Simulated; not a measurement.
Entries from a set of simulations; values are calculated unless marked as measured.

## A ladder of settings on C(110) slab, H on the bottom face, stepped (249 atoms)

The cell holds 249 atoms: 225 C and 24 H. Its edges and angles: a = 10.089 Å, b = 10.701 Å, c = 22.240 Å, α = 90.0°, β = 90.0°, γ = 90.0°. It derives from C (diamond-structure). diamond-structure C (a = 3.567 A), (110) slab of 10 atomic planes, 4 x 3 surface cells, H on the broken bonds of the bottom face, 10 A of vacuum; the top repeat layer removed from half of the cell (two steps); displaced by a Gaussian of 0.02 A. Regions: slab, 225 atoms (225 C); hydrogen, 24 atoms (24 H). Vacuum lies along c.

| Item | Value |
| --- | --- |
| method | Kohn-Sham DFT, PBE+D3(BJ), PAW (set soft_2), plane waves (and 4 further levels or steps) |
| program | unnamed code |
| settings of one run | cutoff 420 eV, 1×1×1 k-mesh, Fermi-Dirac occupations, smearing width 0.025 eV, threads 4, repeats 1×1×1 |
| cost | 11 runs, 52 min in all on 4 threads of Arm Neoverse V2, shared host (the runs of this entry) |
| notes | One k-point samples the zone, so gaps and level spacings can miss the band edges. The program’s warnings: xc potential rough in thin density. At 249 atoms the run with support functions low takes roughly 1.5 times the time of plane waves (whose run also made extra analyses, so the like-for-like ratio is larger), in 17 SCF cycles against 19. The geometry was built by rule, was displaced at random and isn’t relaxed at this level: its force components are 1.2 eV/Å r.m.s. Beside vacuum, support functions can miss their usual error bounds without a warning. The main run has no spin polarisation, so any moments at edges, vacancies or dangling bonds can’t form in it. |
| free energy per atom | -228.1040 eV/atom |
| r.m.s. force component | 1.231 eV/Å |
| spacing of highest filled and lowest empty level | 0.3559 eV |
| wall time of the 10 DFT runs | 52 min |

Tightening the reference moves its forces by 1.2 % with cutting off the images along the normal, so it isn't converged in the treatment of images. No finished run tests a higher cutoff or a denser k-mesh on its own, so convergence there is open. Of the other numerical variants, scf.eigensolver.kind = "davidson" and scf.n_extra_bands = 1 (0.0028 %) and support functions low (0.19 %) stay within 1 % of the reference; cutoff 350 eV (1.2 %) and cutoff 300 eV (4.2 %) lie over 1 %. Among the changes of functional, dispersion, potentials or spin set against this reference, spin polarised moves the forces most, by 136 meV/Å r.m.s. (11 %).

[Hosts, paths, dates, database ids (printed as entryN), source tags and the programs' standing remarks are cut or masked in the printed files.]
